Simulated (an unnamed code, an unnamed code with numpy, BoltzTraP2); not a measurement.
# NaLiH2 (invented, CuAu-ordered zincblende type): deformation potentials from strained cells, part 2 of 2

Aim: how do the band edges of NaLiH2 (invented, CuAu-ordered zincblende type) move and split under small strains? The cell was relaxed beforehand at this level; its volume lies 11.9 % under that of the starting entry.

unnamed code; DFT PBE, scalar-relativistic, plane waves, PAW.

So far. Step 5 (Strained cell: uniform, -0.5 %): The pressure is 0.33 GPa.

### 8. Strained cell: along z, +0.5 %

A stretch along z gives the potentials and stresses for that axis.

The cell differs from the one that the last finished run ended in (a 3.357 → 3.374 Å, c 4.756 → 4.780 Å).

Input file input.yaml:

```yaml
crystal:
  lattice:
    - [3.373541959, 0.0, 0.0]
    - [0.0, 3.373541959, 0.0]
    - [0.0, 0.0, 4.7800388926]
  atoms:
    - { symbol: Li, position: [0.0, 0.0, 0.0] }
    - { symbol: Na, position: [0.5, 0.5, 0.5] }
    - { symbol: H, position: [0.0, 0.5, 0.2051501329] }
    - { symbol: H, position: [0.5, 0.0, 0.7948498671] }
kpoints:
  mp_grid: { grid: [6, 6, 4] }
hamiltonian:
  xc: pbe
scf:
  occupations: { method: gaussian, width: 0.01 }
  n_extra_bands: 7
output:
  forces: true
  stress: true
  eigenvalues: true
  eigenstates:
    kpoints:
      - [0.0, -0.451656008, 0.5]
      - [-0.451656008, 0.0, 0.5]
      - [-0.200127324, -0.200127324, 0.0]
      - [-0.200127324, 0.200127324, 0.0]
  write_potential: true
  volumetric_format: npy
relax:
  adjacent_minimum: "off"
  f_tol: 0.002
  max_steps: 30
```

On the command line:

```
dft run input.yaml --threads 2 --pin off --max-ram 5120MiB --backend cpu --events-out ev --progress --plain --runs-dir out
```

Numbers of over 12 decimals in the logs are rounded to 6 here.

The log of the run:

```text
[...]
Crystal: 4 atoms, lattice volume = 54.401 Å³
Basis set: ecut = 420 eV, 1055 PW (Γ), exchange–correlation on 48×48×64 points (8 copies of the dense FFT grid, shifted against one another)
Bands: 14, of which v1, the nominal top of the filled ones, is band 7 counted from 1 (6 counted from 0)
Symmetry: 8 space group operations
[...]
k-point 29: bands = [... 3 lower, -22.5033, -22.4237, -0.6621, -0.6621, 5.0537, 5.8652, 5.8652, 6.3975, ... 3 higher]
--- Relaxed structure (3 steps of the walk, 2 accepted, 0 SCFs on fresh bases) ---
  F+E_penalty+E_count = -1723.76036418 eV   max|allowed force component| = 2.935e-5 eV/Å
  atoms:
    - { symbol: Li, position: [0, 0.0, 0] }
    - { symbol: Na, position: [0.5, 0.5, 0.5] }
    - { symbol: H, position: [0, 0.5, 0.205526] }
    - { symbol: H, position: [0.5, 0.0, 0.794474] }
[key lines of the parts left out:]
SCF converged after 4 iterations
Free energy (F): -1723.760364 eV
Fermi energy:    1.271918 eV
P = ⅓ Tr σ = -0.1054 GPa (-1.054 kbar)
```

The job ended after 2.6 s (2 threads of Arm Neoverse V2, shared host; peak memory 0.31 GiB; 4.9 s of CPU time).

From the run's Fermi level; bands 1 to 7 are filled. Levels at the listed points:

```tsv
k1	k2	k3	band 5 (eV)	band 6 (eV)	band 7 (eV)	band 8 (eV)	band 9 (eV)	band 10 (eV)
0	-0.4517	0.5	-23.7	-2.859	-2.575	1.786	2.277	10.23
-0.4517	0	0.5	-23.7	-2.859	-2.575	1.786	2.277	10.23
-0.2001	-0.2001	0	-23.7	-4.306	-1.799	4.091	4.313	6.395
-0.2001	0.2001	0	-23.7	-4.306	-1.799	4.091	4.313	6.395
```

### 9. Strained cell: along z, -0.5 %

The opposite sign, so that central differences cancel the even orders.

The cell differs from the one that the last finished run ended in (c 4.780 → 4.732 Å).

Changes to input.yaml since step 8:

```diff
@@ -4,3 +4,3 @@
     - [0.0, 3.373541959, 0.0]
-    - [0.0, 0.0, 4.7800388926]
+    - [0.0, 0.0, 4.7324763166]
   atoms:
```

The log of the run:

```text
[...]
Crystal: 4 atoms, lattice volume = 53.859 Å³
Basis set: ecut = 420 eV, 1055 PW (Γ), exchange–correlation on 48×48×64 points (8 copies of the dense FFT grid, shifted against one another)
Bands: 14, of which v1, the nominal top of the filled ones, is band 7 counted from 1 (6 counted from 0)
Symmetry: 8 space group operations
[...]
k-point 29: bands = [... 3 lower, -22.4428, -22.3642, -0.6378, -0.6378, 5.0849, 5.9131, 5.9131, 6.4395, ... 3 higher]
--- Relaxed structure (3 steps of the walk, 2 accepted, 0 SCFs on fresh bases) ---
  F+E_penalty+E_count = -1723.76038867 eV   max|allowed force component| = 1.256e-5 eV/Å
  atoms:
    - { symbol: Li, position: [0, 0.0, 0.0] }
    - { symbol: Na, position: [0.5, 0.5, 0.5] }
    - { symbol: H, position: [0, 0.5, 0.204724] }
    - { symbol: H, position: [0.5, 0.0, 0.795276] }
[key lines of the parts left out:]
SCF converged after 4 iterations
Free energy (F): -1723.760389 eV
Fermi energy:    1.326569 eV
P = ⅓ Tr σ = 0.1052 GPa (1.052 kbar)
```

Elapsed: 2.9 s, on 2 threads; peak memory 0.3 GiB.

From the run's Fermi level; bands 1 to 7 are filled. Levels at the listed points:

```tsv
k1	k2	k3	band 5 (eV)	band 6 (eV)	band 7 (eV)	band 8 (eV)	band 9 (eV)	band 10 (eV)
0	-0.4517	0.5	-23.7	-2.884	-2.591	1.773	2.281	10.27
-0.4517	0	0.5	-23.7	-2.884	-2.591	1.773	2.281	10.27
-0.2001	-0.2001	0	-23.7	-4.347	-1.794	4.128	4.317	6.412
-0.2001	0.2001	0	-23.7	-4.347	-1.794	4.128	4.317	6.412
```

### 10. Deformation potentials

Levels of different cells share no zero. Differences between bands need none; single edges are taken against the potential at the nuclei and a deep semicore band.

This step: DFT PBE, scalar-relativistic, plane waves, PAW (unnamed code with numpy post-processing).

This step gave:

```yaml
modulus_for_uniform_scaling_voigt: 21.2 GPa
conduction_volume_potential: 0.61 eV, from the deepest semicore band
valence_volume_potential: 1.11 eV, from the deepest semicore band
longitudinal_constants: 39.9, 39.9, 26.2 GPa, along x, y and z of the run's Cartesian frame, ions relaxed
effective_acoustic_potentials: 1.95, 1.13 eV, electrons and holes, as the scattering model takes them: the volume part, with a shear part where a uniaxial potential or b and d were obtained; below cubic symmetry the r.m.s. over the strain directions that were run, each counted once
bulk_modulus: 21.2 GPa
volume_deformation_potential_of_the_gap: -0.499 eV, dE_gap/dlnV
pressure_coefficient_of_the_gap: 21.2 meV/GPa
```

Central differences at +-0.005; hydro per unit volume strain; mean over a degenerate set; potential at the nuclei: smooth potential under a Gaussian of 0.2 Å, mean over atoms; neither reference gives absolute potentials. Deformation, by row:

```tsv
strain	band	point	kx (Å⁻¹)	ky (Å⁻¹)	kz (Å⁻¹)	dE/d(strain), from the electrostatic potential at the nuclei (eV)	the same from the deepest semicore band (eV)	lowest branch less the mean (eV)	highest branch less the mean (eV)
hydro	conduction	(0,0.45,-0.5)	0	-0.841	-0.661	0.473	0.61	-	-
hydro	valence	Γ-M 0.40	-0.373	-0.373	0	0.972	1.11	-	-
xx	conduction	(0,0.45,-0.5)	0	-0.841	-0.661	2.299	2.056	-	-
xx	conduction	(0,0.45,-0.5)	-0.841	0	-0.661	-1.823	-2.065	-	-
xx	valence	Γ-M 0.40	-0.373	-0.373	0	1.84	1.597	-	-
zz	conduction	(0,0.45,-0.5)	0	-0.841	-0.661	0.946	1.829	-	-
zz	valence	Γ-M 0.40	-0.373	-0.373	0	-0.768	0.115	-	-
```

One per cent more volume, by uniform scaling, moves the gap of 3.58 eV by -5 meV.

### 11. Outcome

```json
{
  "modulus for uniform scaling (Voigt)": "21.2 GPa",
  "conduction volume potential": "0.61 eV, from the deepest semicore band",
  "valence volume potential": "1.11 eV, from the deepest semicore band",
  "longitudinal constants": "39.9, 39.9, 26.2 GPa, along x, y and z of the run's Cartesian frame, ions relaxed",
  "effective acoustic potentials": "1.95, 1.13 eV, electrons and holes, as the scattering model takes them: the volume part, with a shear part where a uniaxial potential or b and d were obtained; below cubic symmetry the r.m.s. over the strain directions that were run, each counted once",
  "bulk modulus": "21.2 GPa",
  "volume deformation potential of the gap": "-0.499 eV, dE_gap/dlnV",
  "pressure coefficient of the gap": "21.2 meV/GPa"
}
```

The gap changes by -0.50 eV per unit of uniform volume strain, and by 21 meV per GPa of hydrostatic pressure. Uniform shrinking of the cell opens the gap. Pressure strains the axes unevenly, so the pressure coefficient follows from the strain along each axis and is not the volume potential over the bulk modulus. Differences between bands need no reference. Shifts of a single edge depend on the reference, and neither one used here is absolute. The structure was built on a prototype and is not known to exist; its stability against other structures was not tested. Below cubic symmetry pressure strains the axes unequally, so the pressure coefficient is built from the potentials along the axes and differs from −a/B.

[Launcher and loader lines and one remark on files are left out of these logs.]

[Logs are printed without paths, hosts, clocks, repeated set-up lines and the standing remarks that a program may print on its own settings, such as how far it seeks lower states.]

[Hosts, paths, dates, database ids (printed as entryN), source tags and the programs' standing remarks are cut or masked in the printed files.]
